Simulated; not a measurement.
# Scatterers in a Ni chain started as a zigzag, part 5 of 6

Which defect blocks the current most, and in which spin?

DFT PBE, plane waves, PAW; relaxation of a chain's period (the session's first sound run).

So far, conductance of the junction (G₀): step 5 (transmission, defect OH placed at the side, top site) 1.42. Also absolute moment (μB): step 2 (relaxing the period) 2.09; step 3 (channels of the lead, other starting moments, k-mesh 1×1×35) 2.02.

## 7. Relaxing the junction, defect CN placed at the side, top site

This step: DFT PBE, plane waves, PAW; relaxation of a junction in a chain, ends held.

System of this step: Ni chain started as a zigzag, CN placed at the side, top site. The cell holds 18 atoms: 16 Ni, 1 C and 1 N. Its edges and angles: a = 9.000 Å, b = 7.500 Å, c = 18.460 Å, α = 90.0°, β = 90.0°, γ = 90.0°. Regions: held atoms, 12 atoms (12 Ni); free atoms, 6 atoms (4 Ni, 1 C and 1 N). Vacuum lies along a and b. The structure's axis is c.

6 atoms at the defect are free to relax, while 12 stay where the perfect chain has them, so that the ends still repeat as a lead.

input.yaml

```yaml
crystal:
  lattice:
    - [9.0, 0.0, 0.0]
    - [0.0, 7.5, 0.0]
    - [0.0, 0.0, 18.4601903555]
  atoms:
    - { symbol: Ni, position: [0.389108038, 0.5, 0.0], spin: 0.95 }
    - { symbol: Ni, position: [0.610891962, 0.5, 0.0625], spin: 0.95 }
    - { symbol: Ni, position: [0.389108038, 0.5, 0.125], spin: 0.95 }
    - { symbol: Ni, position: [0.610891962, 0.5, 0.1875], spin: 0.95 }
    - { symbol: Ni, position: [0.389108038, 0.5, 0.25], spin: 0.95 }
    - { symbol: Ni, position: [0.610891962, 0.5, 0.3125], spin: 0.95 }
    - { symbol: Ni, position: [0.389108038, 0.5, 0.375], spin: 0.95 }
    - { symbol: Ni, position: [0.610891962, 0.5, 0.4375], spin: 0.95 }
    - { symbol: Ni, position: [0.389108038, 0.5, 0.5], spin: 0.95 }
    - { symbol: Ni, position: [0.610891962, 0.5, 0.5625], spin: 0.95 }
    - { symbol: Ni, position: [0.389108038, 0.5, 0.625], spin: 0.95 }
    - { symbol: Ni, position: [0.610891962, 0.5, 0.6875], spin: 0.95 }
    - { symbol: Ni, position: [0.389108038, 0.5, 0.75], spin: 0.95 }
    - { symbol: Ni, position: [0.610891962, 0.5, 0.8125], spin: 0.95 }
    - { symbol: Ni, position: [0.389108038, 0.5, 0.875], spin: 0.95 }
    - { symbol: Ni, position: [0.610891962, 0.5, 0.9375], spin: 0.95 }
    - { symbol: C, position: [0.389108038, 0.758666667, 0.5] }
    - { symbol: "N", position: [0.389108038, 0.914666667, 0.5], spin: 0.3 }
magnetization:
  spin_polarized: true
kpoints:
  mp_grid: { grid: [1, 1, 4] }
scf:
  occupations: { method: fermi_dirac, width: 0.05 }
hamiltonian:
  xc: pbe
relax:
  constraints: [{ sites: [0, 1, 2, 3, 4, 5, 10, 11, 12, 13, 14, 15] }]
  f_tol: 0.03
  max_steps: 40
```

Command:

```bash
> dft run input.yaml --threads 4 --pin off --max-ram 8192MiB --backend cpu --events-out ev --progress --plain --runs-dir out
```

Numbers of over 12 decimals in the logs are rounded to 6 here.

Output:

```text
Warning: crystal.symmetry: narrowed to the stabiliser of the relax constraints — unitary ops 2 → 1; lowered at sites 6, 10 (the operations that carried what is held of a site onto what its image site leaves free; the constrained walk keeps no symmetry that its constraints do not admit)
[...]
Crystal: 18 atoms, lattice volume = 1246.063 Å³
Basis set: ecut = 420 eV, 24355 PW (Γ), exchange–correlation on 128×108×250 points (8 copies of the dense FFT grid, shifted against one another)
Bands: 188, of which v1, the nominal top of the filled ones, is band 149 counted from 1 (148 counted from 0)
Symmetry: 1 space group operations
k-points: 3 of 4 (time reversal used)
[...]
Starting moments: Σ|m| = 15.5 μB on 17 of 18 sites
[...]
SCF iter   1: F=—  HF=-94014.616523 eV  |F-HF|=—  |Δ(HF+E_count)|=         —  Δρ=2.77e-2 (↑2.77e-2 ↓2.02e-2)  dr2=3.73e1  dr2_m=7.52e-1  M=15.382 μB ∫|m|=16.071 μB  β_m=0.30  ethr=3.10e-3  ⟨swp⟩=7.0  Hψ=5277  notcnv=0  defer=24
[...]
SCF iter  13: F=-94037.134604 eV  HF=-94037.134613 eV  |F-HF|=8.62e-6  |Δ(HF+E_count)|=   9.62e-7  Δρ=2.42e-5 (↑8.39e-6 ↓2.42e-5)  dr2=9.73e-6  dr2_m=1.20e-6  M=14.435 μB ∫|m|=15.707 μB  ethr=2.04e-9  ⟨swp⟩=2.0  Hψ=3157  notcnv=0
SCF 1 converged in 13 iterations: F = -94037.134604 eV  dr2 = 9.73e-6
[...]
relax step   1: F+E_penalty+E_count = -94037.13460408 eV  Δ(F+E_penalty+E_count) = +0.000e0 eV  max|allowed force component| = 2.318e0 eV/Å  Δτ_max = 0.0000 Å  (13 SCF iters, dr2 threshold 2.25e-5 eV, accepted)
[...]
SCF iter   8: F=-94037.309435 eV  HF=-94037.309447 eV  |F-HF|=1.18e-5  |Δ(HF+E_count)|=   4.35e-6  Δρ=3.30e-5 (↑1.26e-5 ↓3.30e-5)  dr2=1.40e-5  dr2_m=2.29e-6  M=14.434 μB ∫|m|=15.698 μB  ethr=4.07e-9  ⟨swp⟩=1.5  Hψ=3098  notcnv=0
SCF 2 converged in 8 iterations: F = -94037.309435 eV  dr2 = 1.40e-5
relax step   2: F+E_penalty+E_count = -94037.30943483 eV  Δ(F+E_penalty+E_count) = -1.748e-1 eV  max|allowed force component| = 1.332e0 eV/Å  Δτ_max = 0.1953 Å  (8 SCF iters, dr2 threshold 1.00e-4 eV, accepted)
SCF iter   1: F=—  HF=-94037.585605 eV  |F-HF|=—  |Δ(HF+E_count)|=         —  Δρ=6.00e-3 (↑4.96e-3 ↓6.00e-3)  dr2=7.18e-1  dr2_m=7.08e-2  M=14.427 μB ∫|m|=15.696 μB  β_m=0.30  ethr=2.34e-3  ⟨swp⟩=4.0  Hψ=3049  notcnv=0  defer=112
[...]
SCF iter  10: F=-94037.488740 eV  HF=-94037.488822 eV  |F-HF|=8.19e-5  |Δ(HF+E_count)|=   7.08e-6  Δρ=7.29e-5 (↑2.15e-5 ↓7.29e-5)  dr2=8.81e-5  dr2_m=1.00e-5  M=14.429 μB ∫|m|=15.678 μB  ethr=2.39e-8  ⟨swp⟩=2.0  Hψ=3204  notcnv=0
SCF 3 converged in 10 iterations: F = -94037.488740 eV  dr2 = 8.81e-5
relax step   3: F+E_penalty+E_count = -94037.48874047 eV  Δ(F+E_penalty+E_count) = -1.793e-1 eV  max|allowed force component| = 7.200e-1 eV/Å  Δτ_max = 0.1940 Å  (10 SCF iters, dr2 threshold 1.00e-4 eV, accepted)
[... from here on, the SCF cycles and remarks between the steps are left out ...]
relax step   4: F+E_penalty+E_count = -94037.64564746 eV  Δ(F+E_penalty+E_count) = -1.569e-1 eV  max|allowed force component| = 4.643e-1 eV/Å  Δτ_max = 0.1951 Å  (9 SCF iters, dr2 threshold 1.00e-4 eV, accepted)
relax step   5: F+E_penalty+E_count = -94037.79555518 eV  Δ(F+E_penalty+E_count) = -1.499e-1 eV  max|allowed force component| = 4.100e-1 eV/Å  Δτ_max = 0.1923 Å  (9 SCF iters, dr2 threshold 6.30e-5 eV, accepted)
relax step   6: F+E_penalty+E_count = -94037.93781198 eV  Δ(F+E_penalty+E_count) = -1.423e-1 eV  max|allowed force component| = 3.169e-1 eV/Å  Δτ_max = 0.1949 Å  (9 SCF iters, dr2 threshold 6.99e-5 eV, accepted)
relax step   7: F+E_penalty+E_count = -94038.08558136 eV  Δ(F+E_penalty+E_count) = -1.478e-1 eV  max|allowed force component| = 3.600e-1 eV/Å  Δτ_max = 0.1962 Å  (9 SCF iters, dr2 threshold 6.00e-5 eV, accepted)
relax step   8: F+E_penalty+E_count = -94038.20057901 eV  Δ(F+E_penalty+E_count) = -1.150e-1 eV  max|allowed force component| = 2.209e-1 eV/Å  Δτ_max = 0.1957 Å  (9 SCF iters, dr2 threshold 7.74e-5 eV, accepted)
relax step   9: F+E_penalty+E_count = -94038.27139794 eV  Δ(F+E_penalty+E_count) = -7.082e-2 eV  max|allowed force component| = 1.831e-1 eV/Å  Δτ_max = 0.2000 Å  (10 SCF iters, dr2 threshold 1.84e-5 eV, accepted)
relax step  10: F+E_penalty+E_count = -94038.33912344 eV  Δ(F+E_penalty+E_count) = -6.773e-2 eV  max|allowed force component| = 2.965e-1 eV/Å  Δτ_max = 0.1948 Å  (10 SCF iters, dr2 threshold 1.26e-5 eV, accepted)
relax step  11: F+E_penalty+E_count = -94038.39548434 eV  Δ(F+E_penalty+E_count) = -5.636e-2 eV  max|allowed force component| = 5.064e-1 eV/Å  Δτ_max = 0.1921 Å  (9 SCF iters, dr2 threshold 6.04e-5 eV, accepted)
relax step  12: F+E_penalty+E_count = -94038.45903882 eV  Δ(F+E_penalty+E_count) = -6.355e-2 eV  max|allowed force component| = 6.973e-1 eV/Å  Δτ_max = 0.1952 Å  (9 SCF iters, dr2 threshold 1.00e-4 eV, accepted)
relax step  13: F+E_penalty+E_count = -94038.51287437 eV  Δ(F+E_penalty+E_count) = -5.384e-2 eV  max|allowed force component| = 6.837e-1 eV/Å  Δτ_max = 0.1950 Å  (8 SCF iters, dr2 threshold 1.00e-4 eV, accepted)
relax step  14: F+E_penalty+E_count = -94038.56904719 eV  Δ(F+E_penalty+E_count) = -5.617e-2 eV  max|allowed force component| = 8.527e-1 eV/Å  Δτ_max = 0.2000 Å  (9 SCF iters, dr2 threshold 1.00e-4 eV, accepted)
relax step  15: F+E_penalty+E_count = -94038.61991608 eV  Δ(F+E_penalty+E_count) = -5.087e-2 eV  max|allowed force component| = 1.429e0 eV/Å  Δτ_max = 0.1950 Å  (9 SCF iters, dr2 threshold 1.00e-4 eV, accepted)
relax step  16: F+E_penalty+E_count = -94038.68549149 eV  Δ(F+E_penalty+E_count) = -6.558e-2 eV  max|allowed force component| = 1.232e0 eV/Å  Δτ_max = 0.1063 Å  (9 SCF iters, dr2 threshold 1.00e-4 eV, accepted)
relax step  17: F+E_penalty+E_count = -94038.81405888 eV  Δ(F+E_penalty+E_count) = -1.286e-1 eV  max|allowed force component| = 1.446e0 eV/Å  Δτ_max = 0.1948 Å  (9 SCF iters, dr2 threshold 1.00e-4 eV, accepted)
relax step  18: F+E_penalty+E_count = -94038.90773810 eV  Δ(F+E_penalty+E_count) = -9.368e-2 eV  max|allowed force component| = 9.861e-1 eV/Å  Δτ_max = 0.1778 Å  (9 SCF iters, dr2 threshold 1.00e-4 eV, accepted)
relax step  19: F+E_penalty+E_count = -94038.93673236 eV  Δ(F+E_penalty+E_count) = -2.899e-2 eV  max|allowed force component| = 4.913e-1 eV/Å  Δτ_max = 0.1075 Å  (8 SCF iters, dr2 threshold 1.00e-4 eV, accepted)
relax step  20: F+E_penalty+E_count = -94038.94215855 eV  Δ(F+E_penalty+E_count) = -5.426e-3 eV  max|allowed force component| = 2.194e-1 eV/Å  Δτ_max = 0.1106 Å  (9 SCF iters, dr2 threshold 5.99e-5 eV, accepted)
relax step  21: F+E_penalty+E_count = -94038.95550812 eV  Δ(F+E_penalty+E_count) = -1.335e-2 eV  max|allowed force component| = 7.391e-2 eV/Å  Δτ_max = 0.0929 Å  (11 SCF iters, dr2 threshold 9.61e-6 eV, accepted)
SCF iter   1: F=—  HF=-94038.955712 eV  |F-HF|=—  |Δ(HF+E_count)|=         —  Δρ=9.54e-4 (↑5.89e-4 ↓9.54e-4)  dr2=8.15e-3  dr2_m=1.79e-3  M=14.426 μB ∫|m|=15.863 μB  β_m=0.65  ethr=2.19e-5  ⟨swp⟩=3.2  Hψ=2758  notcnv=0  defer=133
[...]
SCF iter  11: F=-94038.956392 eV  HF=-94038.956392 eV  |F-HF|=8.22e-8  |Δ(HF+E_count)|=   1.15e-8  Δρ=2.39e-6 (↑6.34e-7 ↓2.39e-6)  dr2=8.93e-8  dr2_m=1.18e-8  M=14.425 μB ∫|m|=15.861 μB  ethr=2.94e-11  ⟨swp⟩=2.0  Hψ=3172  notcnv=0
SCF 22 converged in 11 iterations: F = -94038.956392 eV  dr2 = 8.93e-8
relax step  22: F+E_penalty+E_count = -94038.95639240 eV  Δ(F+E_penalty+E_count) = -8.843e-4 eV  max|allowed force component| = 2.287e-2 eV/Å  Δτ_max = 0.0221 Å  (11 SCF iters, accepted)
SCF converged after 11 iterations
Magnetization: 14.4253 μB (155.7126 up, 141.2874 down)
Absolute magnetization: 15.8685 μB (∫|ρ↑−ρ↓|, with the PAW one-centre terms)
[...]
Per-site moments (μB) at R_I (Å): [(0.937532, 0.951025), (0.919415, 0.951025), (0.929059, 0.951025), (0.893065, 0.951025), (0.912785, 0.951025), (0.892455, 0.950066), (0.814898, 0.806766), (1.003087, 0.958926), (0.596009, 0.748874), (0.853007, 0.950392), (0.928017, 0.950392), (0.908795, 0.951025), (0.909218, 0.951025), (0.915659, 0.951025), (0.950458, 0.951025), (0.936326, 0.951025), (0.00220241, 0.496901), (0.00803707, 0.496901)]
Free energy (F): -94038.956392 eV
[...]
Internal energy: -94038.657644 eV  (E = F + TS)
E sigma→0 (E₀):  -94038.807018 eV
Entropy (-TS):   -0.298748 eV (-16.597 meV/atom)
Fermi energy:    -1.295759 eV
[...]
--- Forces (eV/Å), atoms counted from 1 ---
  atom   1  Ni     0.00795142    -0.02652178     0.03247973
  atom   2  Ni    -0.02431541     0.00717564    -0.00829968
  atom   3  Ni     0.04777203     0.05288895    -0.06145258
  atom   4  Ni    -0.22562611     0.02655116     0.02911425
  atom   5  Ni     0.23014528    -0.05589716     0.32578268
  atom   6  Ni    -0.02882606    -0.03482613     0.47787448
  atom   7  Ni    -0.00252088    -0.00826563    -0.00717006
  atom   8  Ni     0.00143464     0.00129078    -0.00190559
  atom   9  Ni    -0.00217880    -0.00435908     0.00484839
  atom  10  Ni    -0.00160407     0.00743401    -0.00222164
  atom  11  Ni     0.11146728     0.01955989    -0.25802574
  atom  12  Ni    -0.23525187     0.00803684    -0.54246115
  atom  13  Ni     0.15720193     0.01184335     0.01467859
  atom  14  Ni    -0.07940348     0.01591573     0.05672838
  atom  15  Ni    -0.00684098    -0.03516661    -0.05302731
  atom  16  Ni     0.04486542     0.01009409    -0.00987568
  atom  17  C      0.00107684     0.00184893    -0.01993651
  atom  18  N      0.00468948     0.00231644     0.02286863
  max |Σ_I F_I| component: 8.06e-5 eV/Å
--- Relaxed structure (22 steps of the walk, 22 accepted, 0 SCFs on fresh bases) ---
  F+E_penalty+E_count = -94038.95639240 eV   max|allowed force component| = 2.287e-2 eV/Å
  atoms:
    - { symbol: Ni, position: [0.389108, 0.5, 0.0] }
    - { symbol: Ni, position: [0.610891962, 0.5, 0.062500] }
    - { symbol: Ni, position: [0.389108, 0.5, 0.125000] }
    - { symbol: Ni, position: [0.610891962, 0.5, 0.187500] }
    - { symbol: Ni, position: [0.389108, 0.5, 0.250000] }
    - { symbol: Ni, position: [0.610891962, 0.5, 0.3125] }
    - { symbol: Ni, position: [0.409392, 0.648543, 0.360180] }
    - { symbol: Ni, position: [0.541275, 0.442301, 0.433045] }
    - { symbol: Ni, position: [0.438000, 0.640282, 0.515828] }
    - { symbol: Ni, position: [0.598115, 0.424618, 0.559764] }
    - { symbol: Ni, position: [0.389108, 0.5, 0.625] }
    - { symbol: Ni, position: [0.610891962, 0.5, 0.6875] }
    - { symbol: Ni, position: [0.389108, 0.5, 0.750000] }
    - { symbol: Ni, position: [0.610891962, 0.5, 0.812500] }
    - { symbol: Ni, position: [0.389108, 0.5, 0.875000] }
    - { symbol: Ni, position: [0.610891962, 0.5, 0.937500] }
    - { symbol: C, position: [0.312009, 0.756468, 0.455245] }
    - { symbol: N, position: [0.261055, 0.812829, 0.399417] }
```

It took 8.2 min on 4 threads of Intel Xeon Platinum 8559C (Emerald Rapids), shared host; peak memory 3.8 GiB.

Relaxation path:

| step | energy less that of the first step (eV) | largest force component (eV/Å) |
| --- | --- | --- |
| 1 | 0.0000 | 2.3178 |
| 2 | -0.1748 | 1.3320 |
| 3 | -0.3541 | 0.7200 |
| 4 | -0.5110 | 0.4643 |
| 5 | -0.6610 | 0.4100 |
| 6 | -0.8032 | 0.3169 |
| 7 | -0.9510 | 0.3600 |
| 8 | -1.0660 | 0.2209 |
| 9 | -1.1368 | 0.1831 |
| 10 | -1.2045 | 0.2965 |
| 11 | -1.2609 | 0.5064 |
| 12 | -1.3244 | 0.6973 |
| 13 | -1.3783 | 0.6837 |
| 14 | -1.4344 | 0.8527 |
| 15 | -1.4853 | 1.4287 |
| 16 | -1.5509 | 1.2321 |
| 17 | -1.6795 | 1.4457 |
| 18 | -1.7731 | 0.9861 |
| 19 | -1.8021 | 0.4913 |
| 20 | -1.8076 | 0.2194 |
| 21 | -1.8209 | 0.0739 |
| 22 | -1.8218 | 0.0229 |

The atoms that moved most (Å):

| atom | dx | dy | dz | length |
| --- | --- | --- | --- | --- |
| N18 | -1.152 | -0.764 | -1.857 | 2.315 |
| Ni9 | 0.440 | 1.052 | 0.292 | 1.177 |
| Ni7 | 0.183 | 1.114 | -0.274 | 1.162 |
| C17 | -0.694 | -0.016 | -0.826 | 1.079 |
| Ni8 | -0.627 | -0.433 | -0.082 | 0.766 |
| Ni10 | -0.115 | -0.565 | -0.051 | 0.579 |

Final coordinates:

```cif
data_structure
_symmetry_space_group_name_H-M 'P 1'
_symmetry_Int_Tables_number 1
_cell_length_a 9.0000
_cell_length_b 7.5000
_cell_length_c 18.4602
_cell_angle_alpha 90.000
_cell_angle_beta 90.000
_cell_angle_gamma 90.000
_cell_volume 1246.06
loop_
_atom_site_label
_atom_site_type_symbol
_atom_site_fract_x
_atom_site_fract_y
_atom_site_fract_z
_atom_site_occupancy
Ni1 Ni 0.38911 0.50000 0.00000 1
Ni2 Ni 0.61089 0.50000 0.06250 1
Ni3 Ni 0.38911 0.50000 0.12500 1
Ni4 Ni 0.61089 0.50000 0.18750 1
Ni5 Ni 0.38911 0.50000 0.25000 1
Ni6 Ni 0.61089 0.50000 0.31250 1
Ni7 Ni 0.40939 0.64854 0.36018 1
Ni8 Ni 0.54127 0.44230 0.43304 1
Ni9 Ni 0.43800 0.64028 0.51583 1
Ni10 Ni 0.59812 0.42462 0.55976 1
Ni11 Ni 0.38911 0.50000 0.62500 1
Ni12 Ni 0.61089 0.50000 0.68750 1
Ni13 Ni 0.38911 0.50000 0.75000 1
Ni14 Ni 0.61089 0.50000 0.81250 1
Ni15 Ni 0.38911 0.50000 0.87500 1
Ni16 Ni 0.61089 0.50000 0.93750 1
C17 C 0.31201 0.75647 0.45524 1
N18 N 0.26105 0.81283 0.39942 1
```

Numbers from this step:

| Quantity | Value |
| --- | --- |
| energy at zero smearing | -94038.8070 eV |
| total moment | 14.43 μB |
| absolute moment | 15.87 μB |

Site moment by atom:

| atom | site moment (μB) |
| --- | --- |
| Ni1 | 0.94 |
| Ni2 | 0.92 |
| Ni3 | 0.93 |
| Ni4 | 0.89 |
| Ni5 | 0.91 |
| Ni6 | 0.89 |
| Ni7 | 0.81 |
| Ni8 | 1.00 |
| Ni9 | 0.60 |
| Ni10 | 0.85 |
| Ni11 | 0.93 |
| Ni12 | 0.91 |
| Ni13 | 0.91 |
| Ni14 | 0.92 |
| Ni15 | 0.95 |
| Ni16 | 0.94 |
| C17 | 0.00 |
| N18 | 0.01 |

The largest force component on a free atom ends at 0.023 eV/Å, under the limit of 0.03. C ends nearest to N at 1.20 Å, Ni at 1.82 Å and Ni at 2.12 Å. 4 atoms of the wire itself, hydrogen apart, moved by over 0.45 Å, up to 1.18 Å.

(Part 5 of 6 ends here.)

[Logs are printed without paths, hosts, clocks, repeated set-up lines and the standing remarks that a program may print on its own settings, such as how far it seeks lower states.]

[Hosts, paths, dates, database ids (printed as entryN), source tags and the programs' standing remarks are cut or masked in the printed files.]
